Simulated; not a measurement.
## Br on Mg(0001), hcp start, 2x2 cell: work function, bands and core levels

Wanted: core-level shifts and unfolded surface bands for Br on Mg(0001), hcp start, 2x2 cell.

Main program and level: unnamed code; DFT, PBE, plane-wave PAW, default files, scalar-relativistic.

## Step 1: Set-up

The cell holds 17 atoms: 1 Br and 16 Mg. Its edges and angles: a = 6.380 Å, b = 6.380 Å, c = 24.535 Å, α = 90.0°, β = 90.0°, γ = 60.0°. It derives from Mg. How the cell was made: adsorbate; added: Br; site: hcp; coverage 0.25 monolayer; cell: 2x2; on one face. Regions: ad, 1 atom (1 Br); L1, 4 atoms (4 Mg); L2, 4 atoms (4 Mg); L3, 4 atoms (4 Mg); rest, 4 atoms (4 Mg). Vacuum lies along c.

## Step 2: Bands by layer

The main run: bands along the zone's path, each state's share in the top and middle regions, the DOS and the planar potential. The cell holds 4 small cells, so the bands are unfolded.

input.yaml

```yaml
crystal:
  lattice:
    - [6.38, 0.0, 0.0]
    - [3.19, 5.5252420761, 0.0]
    - [0.0, 0.0, 24.535]
  atoms:
    - { symbol: Br, position: [0.3335544398, 0.3333280073, 0.7073042585] }
    - { symbol: Mg, position: [8.53611e-05, -1.8294e-06, 0.6194898803] }
    - { symbol: Mg, position: [0.5064143267, -0.0127057339, 0.6268864841] }
    - { symbol: Mg, position: [-0.0126240229, 0.5063413674, 0.6268856746] }
    - { symbol: Mg, position: [0.5064212963, 0.5063570503, 0.6268877064] }
    - { symbol: Mg, position: [0.8324044034, 0.3352379503, 0.5171810289] }
    - { symbol: Mg, position: [0.3333588825, 0.3333331711, 0.5207633458] }
    - { symbol: Mg, position: [0.8324096131, 0.8323849059, 0.5171827727] }
    - { symbol: Mg, position: [0.3352747612, 0.8323736319, 0.517178178] }
    - { symbol: Mg, position: [0.0, 0.0, 0.411453026] }
    - { symbol: Mg, position: [0.5, 0.0, 0.411453026] }
    - { symbol: Mg, position: [0.0, 0.5, 0.411453026] }
    - { symbol: Mg, position: [0.5, 0.5, 0.411453026] }
    - { symbol: Mg, position: [0.833333333, 0.333333333, 0.305685755] }
    - { symbol: Mg, position: [0.333333333, 0.333333333, 0.305685755] }
    - { symbol: Mg, position: [0.833333333, 0.833333333, 0.305685755] }
    - { symbol: Mg, position: [0.333333333, 0.833333333, 0.305685755] }
kpoints:
  mp_grid: { grid: [6, 6, 1] }
scf:
  occupations: { method: fermi_dirac, width: 0.05 }
  n_extra_bands: 24
hamiltonian:
  xc: pbe
  pseudopotentials: { kind: paw }
output:
  forces: true
  write_potential: true
  volumetric_format: []
  efg: { contact_densities: true }
  dos:
    projected:
      site_lists:
        adsorbate: [0]
        layer_1: [1, 2, 3, 4]
        layer_2: [5, 6, 7, 8]
        layer_3: [9, 10, 11, 12]
        other_layers: [13, 14, 15, 16]
    de: 0.05
    e_range: [-30, 12]
    method: { smearing: { sigma: 0.15, scheme: gaussian } }
  eigenstates:
    kpoints:
      - [0.33333333, -0.33333333, 0.0]
      - [0.25, -0.375, 0.0]
      - [0.16666667, -0.41666667, 0.0]
      - [0.08333333, -0.45833333, 0.0]
      - [0.0, 0.5, 0.0]
      - [-0.08333333, 0.45833333, 0.0]
      # [... 29 more points ...]
      - [0.25, 0.5, 0.0]
      - [0.29166667, -0.41666667, 0.0]
    e_range: [-8.0, 4.0]
    unfold:
      supercell_matrix: [[2, 0, 0], [0, 2, 0], [0, 0, 1]]
      layers:
        axis: 3
        edges: [0.142653, 0.429889, 0.429989, 0.573723, 0.573823, 0.870336]
efield:
  axis: 3
  dipole_correction: true
```

Started as:

```sh
$ dft run input.yaml --threads 8 --pin off --max-ram 20480MiB --backend cpu --events-out ev --progress --plain --runs-dir out
```

Numbers of over 12 decimals in the logs are rounded to 6 here.

The log of the run:

```text
scf.n_extra_bands = 24 over 84 filled bands (N_el = 167.0): the run solves 108 bands
Engine: dft, x86_64-unknown-linux-gnu
Pseudopotentials: kind: paw
Pseudopotential: Br, paw, valence charge 7, recommended cutoff 420 eV (normal), Br.paw
Pseudopotential: Mg, paw, valence charge 10, recommended cutoff 420 eV (normal), Mg.paw
Functional definition: PBE
  parameter kappa = 0.804
  parameter beta = 0.066725
  exchange = pbe_x(kappa = kappa, mu = beta*pi^2/3)
  correlation = pbe_c(beta = beta)
Crystal: 17 atoms, lattice volume = 864.884 Å³
Basis set: ecut = 420 eV, 16929 PW (Γ), exchange–correlation on 90×90×360 points (8 copies of the dense FFT grid, shifted against one another)
Bands: 108, of which v1, the nominal top of the filled ones, is band 84 counted from 1 (83 counted from 0)
Symmetry: 1 space group operations
Space group: P1 (ITA 1), of the structure as read, at distance tolerance 9.5e-5 Å
k-points: 20 of 36 (time reversal used)
Non-local potential: Br, projectors of the file, l = 0: 2, l = 1: 2, l = 2: 2
Non-local potential: Mg, projectors of the file, l = 0: 3, l = 1: 2, l = 2: 1
PAW form: soft (Blöchl's): semilocal exchange-correlation on the pseudo side does not see the compensation charge
PAW one-centre angular grid: Br, 110 points (default); XC on 64 Gauss nodes
PAW one-centre angular grid: Mg, 110 points (default); XC on 64 Gauss nodes
Initial density: superposition of atomic densities (neutral atoms: chi_scale 0, normalization atom), corrected by the library's trained network
Initial wavefunctions: pseudopotential atomic-orbital guess
Functional: x = pbe(κ = 0.804, μ = 0.219515), c = pbe(β = 0.066725)
SCF iter   1: F=—  HF=-33563.727357 eV  |F-HF|=—  |Δ(HF+E_count)|=         —  Δρ=1.45e-3  dr2=4.08e-1  ethr=1.77e-3  p=-0.092 e·Å  D=-1.93e-2 V/Å  ΔV_dip=0.47 eV  dr2_dipole=1.74e-1  V_vac-E_F(+/−)=4.24/3.77 eV  ⟨swp⟩=12.8  Hψ=11814  notcnv=0  defer=128
efield: sawtooth ramp at fractional position 0.9565 (placed from the atoms, in the widest stretch of the axis that holds none; the zero of the levels goes with the place), width 0.1000; the density the first Hamiltonian is built on has a dipole p = -0.092 e·Å; the dipole correction subtracts the counter field D = -1.93e-2 V/Å, which shifts the + side's vacuum level by +0.47 eV against the − side's; the planar-averaged density in the ramp window peaks in size at 5.0e-5 e/Å³
preconditioner: auto → LDOS  [insulator: Δε(μ)=0.139 eV  Ē_g=5.568 eV  σ=0.050 eV  W_gap=0.60  n_scr=124 (ndim 8)  ℏωp=7.7 eV  f_vac=0.486  D(μ)=6.78/eV (n_scr^D=26)  ε∞_Penn≈2.9  β→1.0]
SCF iter   2: F=—  HF=-33563.707436 eV  |F-HF|=—  |Δ(HF+E_count)|=   1.99e-2  Δρ=5.44e-4  dr2=2.76e-2  ethr=2.44e-4  p=-0.076 e·Å  D=-1.59e-2 V/Å  ΔV_dip=0.39 eV  dr2_dipole=7.67e-3  V_vac-E_F(+/−)=4.19/3.80 eV  ⟨swp⟩=2.0  Hψ=3071  notcnv=0  defer=237
SCF iter   3: F=—  HF=-33563.706056 eV  |F-HF|=—  |Δ(HF+E_count)|=   1.38e-3  Δρ=2.00e-4  dr2=1.98e-3  ethr=1.66e-5  p=-0.075 e·Å  D=-1.56e-2 V/Å  ΔV_dip=0.38 eV  dr2_dipole=2.06e-4  V_vac-E_F(+/−)=4.17/3.78 eV  ⟨swp⟩=2.0  Hψ=2370  notcnv=0  defer=237
SCF iter   4: F=—  HF=-33563.705897 eV  |F-HF|=—  |Δ(HF+E_count)|=   1.59e-4  Δρ=7.93e-5  dr2=1.32e-4  ethr=1.18e-6  p=-0.079 e·Å  D=-1.65e-2 V/Å  ΔV_dip=0.40 eV  dr2_dipole=1.87e-5  V_vac-E_F(+/−)=4.18/3.78 eV  ⟨swp⟩=2.0  Hψ=2316  notcnv=0  defer=237
SCF iter   5: F=—  HF=-33563.705864 eV  |F-HF|=—  |Δ(HF+E_count)|=   3.30e-5  Δρ=1.61e-5  dr2=5.13e-6  ethr=7.90e-8  p=-0.077 e·Å  D=-1.62e-2 V/Å  ΔV_dip=0.40 eV  dr2_dipole=1.33e-6  V_vac-E_F(+/−)=4.17/3.78 eV  ⟨swp⟩=2.2  Hψ=2340  notcnv=0  defer=237
SCF iter   6: F=—  HF=-33563.705698 eV  |F-HF|=—  |Δ(HF+E_count)|=   1.66e-4  Δρ=3.81e-6  dr2=2.66e-7  ethr=3.07e-9  p=-0.078 e·Å  D=-1.62e-2 V/Å  ΔV_dip=0.40 eV  dr2_dipole=1.92e-8  V_vac-E_F(+/−)=4.17/3.77 eV  ⟨swp⟩=2.0  Hψ=2497  notcnv=0  defer=237
SCF iter   7: F=-33563.705698 eV  HF=-33563.705698 eV  |F-HF|=3.81e-9  |Δ(HF+E_count)|=   1.71e-7  Δρ=8.44e-7  dr2=1.55e-8  ethr=5.99e-11  p=-0.078 e·Å  D=-1.63e-2 V/Å  ΔV_dip=0.40 eV  dr2_dipole=1.18e-9  V_vac-E_F(+/−)=4.17/3.77 eV  ⟨swp⟩=24.4  Hψ=16367  notcnv=0
SCF 1 converged in 7 iterations: F = -33563.705698 eV  dr2 = 1.55e-8
  greatest PAW one-centre occupation: 1.000 electrons in one spin orbital (limit 2), on the Mg atom at site 1 (counted from 0), in its partial waves of l = 0
NSCF: frozen V_eff on 37 k-points
efield: sawtooth ramp at fractional position 0.9565 (kept from the solve that this one continues, or follows in the run), width 0.1000; the density the first Hamiltonian is built on has a dipole p = -0.078 e·Å; the dipole correction subtracts the counter field D = -1.63e-2 V/Å, which shifts the + side's vacuum level by +0.40 eV against the − side's; the planar-averaged density in the ramp window peaks in size at 8.9e-6 e/Å³
WARN: The output density's exchange-correlation potential varies sharply where the density is thin. Do not read a vacuum level from v_tot or v_xc, or from such a field of the output density. On a cell that repeats whose density bears no net charge and no dipole along the vacuum's axis use v_es (v_loc + v_h of the components); under efield.dipole_correction with no amplitude use v_es + v_field, which holds any externa [...]
SCF converged after 7 iterations
Free energy (F): -33563.705698 eV
Harris-Foulkes:  -33563.705698 eV  (|F-HF|=3.81e-9)
Internal energy: -33563.642420 eV  (E = F + TS)
E sigma→0 (E₀):  -33563.674059 eV
Entropy (-TS):   -0.063278 eV (-3.722 meV/atom)
Fermi energy:    0.473749 eV
Dipole field:    D = -0.016272 V/Å  (p = -0.077776 e·Å, saw-weighted, corrected)
Work function:   Φ+ = 4.1735 eV   Φ− = 3.7742 eV
Levels:          The Fermi level and band energies are counted from a zero that moves with the ramp; work functions are not
--- Per-component energies (eV) ---
  E_band       = -6603.251834
  E_kinetic    = 1326.350854
  E_local      = -118255.015720  (includes V_loc(G=0)·N_el)
  E_nonlocal   = 1602.400631
  E_hartree    = 54938.539068
  E_xc         = -714.904628
  E_vxc        = -684.372568  (∫ρ·V_xc dr)
  E_paw        = -6928.767069  (= ΣΔE_a)
  E_vpaw       = -467.601920  (= ΣTr[D̂ρ^β])
  E_aug_tail   = -0.000056  (compensation charges beyond the density's cutoff)
  E_efield     = 0.000633  (sawtooth field / dipole correction)
  E_vefield    = -2.084143  (∫n·V_field dr)
  E_ewald      = 34467.753867
  E_smearing   = -0.063278  (= −TS)
  E_closure    = -0.000000  (closes the sum)
  Σ components = -33563.705698   (vs F -33563.705698, Δ=0.00e0)
--- Forces (eV/Å), atoms counted from 1 ---
  atom   1  Br    -0.00079894     0.00000867    -0.01572220
  atom   2  Mg    -0.00015905    -0.00001195    -0.00971839
  atom   3  Mg     0.00010122     0.01074823     0.00747645
  atom   4  Mg     0.00952000    -0.00543766     0.00779612
  atom   5  Mg    -0.00907845    -0.00529938     0.00716454
  atom   6  Mg     0.00004310    -0.00269585     0.00339150
  atom   7  Mg     0.00003450    -0.00001236    -0.01108089
  atom   8  Mg     0.00236570     0.00134285     0.00338118
  atom   9  Mg    -0.00231875     0.00136566     0.00346291
  atom  10  Mg     0.00002255     0.00000192     0.07492193
  atom  11  Mg     0.00015993     0.07043871     0.07670411
  atom  12  Mg     0.06104387    -0.03515953     0.07672314
  atom  13  Mg    -0.06094854    -0.03528920     0.07669453
  atom  14  Mg    -0.00007770    -0.01986849    -0.08357688
  atom  15  Mg     0.00007951    -0.00000164    -0.05045701
  atom  16  Mg     0.01721065     0.00998298    -0.08356949
  atom  17  Mg    -0.01719950     0.00988682    -0.08358588
  max |Σ_I F_I| component: 5.67e-6 eV/Å
--- PAW observables at the nuclei: V_zz in 10²¹ V/m², potentials from the cell's mean, atoms counted from 1 ---
  atom   1  Br V_zz =    +4.108322   η = 0.0027   by run symmetry: allowed
            electrostatic potential = -4899.229025 V   contact ρ = 293245.111333 e/Å³
  atom   2  Mg V_zz =    +1.271767   η = 0.0002   by run symmetry: allowed
            electrostatic potential = -1093.597122 V   contact ρ = 7801.834100 e/Å³
  atom   3  Mg V_zz =    +0.772282   η = 0.2009   by run symmetry: allowed
            electrostatic potential = -1093.281674 V   contact ρ = 7800.549626 e/Å³
  atom   4  Mg V_zz =    +0.773593   η = 0.2017   by run symmetry: allowed
            electrostatic potential = -1093.281614 V   contact ρ = 7800.550845 e/Å³
  atom   5  Mg V_zz =    +0.771028   η = 0.2000   by run symmetry: allowed
            electrostatic potential = -1093.281724 V   contact ρ = 7800.548435 e/Å³
  atom   6  Mg V_zz =    -0.507999   η = 0.6535   by run symmetry: allowed
            electrostatic potential = -1093.733261 V   contact ρ = 7800.899483 e/Å³
  atom   7  Mg V_zz =    -0.204602   η = 0.0013   by run symmetry: allowed
            electrostatic potential = -1093.747699 V   contact ρ = 7800.854410 e/Å³
  atom   8  Mg V_zz =    -0.507996   η = 0.6537   by run symmetry: allowed
            electrostatic potential = -1093.733229 V   contact ρ = 7800.899335 e/Å³
  atom   9  Mg V_zz =    -0.507987   η = 0.6534   by run symmetry: allowed
            electrostatic potential = -1093.733297 V   contact ρ = 7800.899634 e/Å³
  atom  10  Mg V_zz =    +0.471806   η = 0.0005   by run symmetry: allowed
            electrostatic potential = -1093.740888 V   contact ρ = 7800.927370 e/Å³
  atom  11  Mg V_zz =    +0.367898   η = 0.0556   by run symmetry: allowed
            electrostatic potential = -1093.759435 V   contact ρ = 7800.902753 e/Å³
  atom  12  Mg V_zz =    +0.368018   η = 0.0563   by run symmetry: allowed
            electrostatic potential = -1093.759376 V   contact ρ = 7800.902889 e/Å³
  atom  13  Mg V_zz =    +0.367781   η = 0.0550   by run symmetry: allowed
            electrostatic potential = -1093.759487 V   contact ρ = 7800.902630 e/Å³
  atom  14  Mg V_zz =    +1.331064   η = 0.0076   by run symmetry: allowed
            electrostatic potential = -1093.436170 V   contact ρ = 7801.349307 e/Å³
  atom  15  Mg V_zz =    +0.865188   η = 0.0001   by run symmetry: allowed
            electrostatic potential = -1093.538546 V   contact ρ = 7801.157259 e/Å³
  atom  16  Mg V_zz =    +1.331017   η = 0.0076   by run symmetry: allowed
            electrostatic potential = -1093.436192 V   contact ρ = 7801.349297 e/Å³
  atom  17  Mg V_zz =    +1.331120   η = 0.0075   by run symmetry: allowed
            electrostatic potential = -1093.436144 V   contact ρ = 7801.349324 e/Å³
--- Band table (eV; the first three rows and the last of 20) ---
  k-point 0: bands = [... 80 lower, -0.6583, -0.5741, -0.5741, -0.5447, -0.0138, 0.6592, 0.7588, 0.7589, ... 20 higher]
  k-point 1: bands = [... 80 lower, -0.4450, -0.2941, -0.1348, 0.1127, 0.3856, 0.5910, 0.6558, 1.1859, ... 20 higher]
  k-point 2: bands = [... 80 lower, -0.2838, 0.0286, 0.2996, 0.5929, 0.7663, 1.4477, 1.5356, 1.6028, ... 20 higher]
  k-point 19: bands = [... 80 lower, -0.3779, -0.2041, 0.7624, 0.8276, 1.1726, 1.5761, 2.0841, 2.0906, ... 20 higher]
```

Wall time 50 s (8 threads of Intel Xeon Platinum 8375C at 2.90GHz (Ice Lake), shared host); peak memory 5.2 GiB; 6.5 min of CPU time.

In the SCF lines HF is the Harris–Foulkes energy and dr2 the Hartree energy of the density residual, in eV; the loop may stop once dr2 is under the threshold and the program's other checks hold. Hψ counts applications of the Hamiltonian.

This run has no spin polarisation although its electron count is odd.

Numbers from this step:

| Item | Value |
| --- | --- |
| free energy | -33563.7057 eV |
| energy at zero smearing | -33563.6741 eV |
| smearing term TS | 0.06328 eV |
| Fermi energy | 0.4737 eV |
| symmetry operations | 1 |
| zero of energy | Fermi level |
| share of occupied states in no projected shell | 0.2116 of the occupied states in the window |
| DOS at the Fermi level | 8.240 states/eV/cell |
| work function, upper face | 4.173 eV |
| work function, lower face | 3.774 eV |

A(k,E), total over k along the path and E. Zero: Fermi level.

Ten even steps from '0' (0.0 eV⁻¹) to '9' (4.2 eV⁻¹), each cell a mean:
```
215235102321112331233213212643
355474210013332000241131111343
653850021000000002232313445445
327621002210001220014323222223
354201100022322100015331101463
355211200000000000111432246543
983110021000000002101225531149
932012012210000120012231111559
231201100122122100120232356563
022110120000110001200235446510
013111002100000021002127752000
002211100122122210021231000000
000321210001110001211310000000
000132012100000022113200000000
000022310122222210223100000000
011123222211111223232222211110
000002432222222212431000000000
000000133310000233200000000000
000000013233333232000000000000
000000000233333300000000000000
000000000000000000000000000000
000000000000000000000000000000
```
Columns: k along the path (Å⁻¹) from 0 to 3.11; rows upwards: E (eV) from -7.7 to 3.60.

A(k,E), top over k along the path and E. Zero: Fermi level.

Ten even steps from '0' (0.00 eV⁻¹) to '9' (1.12 eV⁻¹), each cell a mean:
```
215245102321123431233213212643
355573310023442111252141111343
653830032100000012222423445445
327421002311011231014323322224
353101100123333110013331111364
353211200000000000111332246553
963120121000000002201225541149
432012012211111120012231112554
221201100122222210120132356433
122220120001110001200226433211
012121002100000121002123321100
001202100122122210021220110011
111221220001110001211200000001
000122023100000122122000000210
321122311233333211222222222113
335775444444444454457877776543
222224553233333324553211112222
110011244410001354310000000001
000000012244444221000000000000
000000000122222200000000000000
000000000000000000000000000000
000000000000000000000000000000
```
Columns: k along the path (Å⁻¹) from 0 to 3.11; rows upwards: E (eV) from -7.7 to 3.60.

A(k,E), middle over k along the path and E. Zero: Fermi level.

Ten even steps from '0' (0.00 eV⁻¹) to '9' (2.06 eV⁻¹), each cell a mean:
```
113124000000000000111101101321
233253100000000000120010001232
532440000000000001121211123224
213410000100000010012111111212
223200000001111000013120000242
134100100000000000011211124321
462010010000000001101113321134
921001001100000010001221101239
120100000011111100010121123362
011010010000000000100132236510
012010001000000010001017762000
002101100011011100010130000000
000210110000000000100210000000
000121011000000011012200000000
000011100111111100112000000000
000002111100000011120000000000
000001210111111100210000000000
000000121000000012200000000000
000000013211111132000000000000
000000000233333300000000000000
000000000000000000000000000000
000000000000000000000000000000
```
Columns: k along the path (Å⁻¹) from 0 to 3.11; rows upwards: E (eV) from -7.7 to 3.60.

A(k,E), bottom over k along the path and E. Zero: Fermi level.

Ten even steps from '_' (0.00 eV⁻¹) to '@' (2.04 eV⁻¹), each cell a mean:
```
::..==..--++..__..::::______..::::__::::::::..::::..::**==--
::++==--**--::______..::----::______..--....--........--==::
++==--%%==____::..________________::::::::::..--==++++----==
::..##++::..____::::..______..::::____..--::::--::::..::..::
::====::__..________::::::::::..______..==----________--++::
--==--::......______________________......==::....--======--
@@##::....____....________________....__..::::====--....==@@
%%--::__..::____......________....____..::::::........++++%%
..::..::__..::____..........::..____..::__..--::--++**++++::
__........__..::________....______..::____..::++====++==..__
__..::......____::..__________..::..____..__::****==..______
____::::......____::--::::::::::..____::....--______________
______::::__....______......________::__..--..______________
________--::__..::..____________..::__..--..________________
________..::::____..............____..::::__________________
__________::::......____________..::..--____________________
____________::::......::::::::....::--..____________________
______________::----..________::--::..______________________
________________::..----------::::..________________________
__________________..::::::::::::____________________________
____________________________________________________________
____________________________________________________________
```
Columns: k along the path (Å⁻¹) from 0 to 3.11; rows upwards: E (eV) from -7.7 to 3.60.

(Continued in part 2 of 3.)

[Logs are printed without paths, hosts, clocks, repeated set-up lines and the standing remarks that a program may print on its own settings, such as how far it seeks lower states.]

[Hosts, paths, dates, database ids (printed as entryN), source tags and the programs' standing remarks are cut or masked in the printed files.]

[Maps of the electrostatic potential energy from the program leave out the sawtooth potential of an applied field or a dipole correction, so their vacuum need not be flat; work functions include it.]
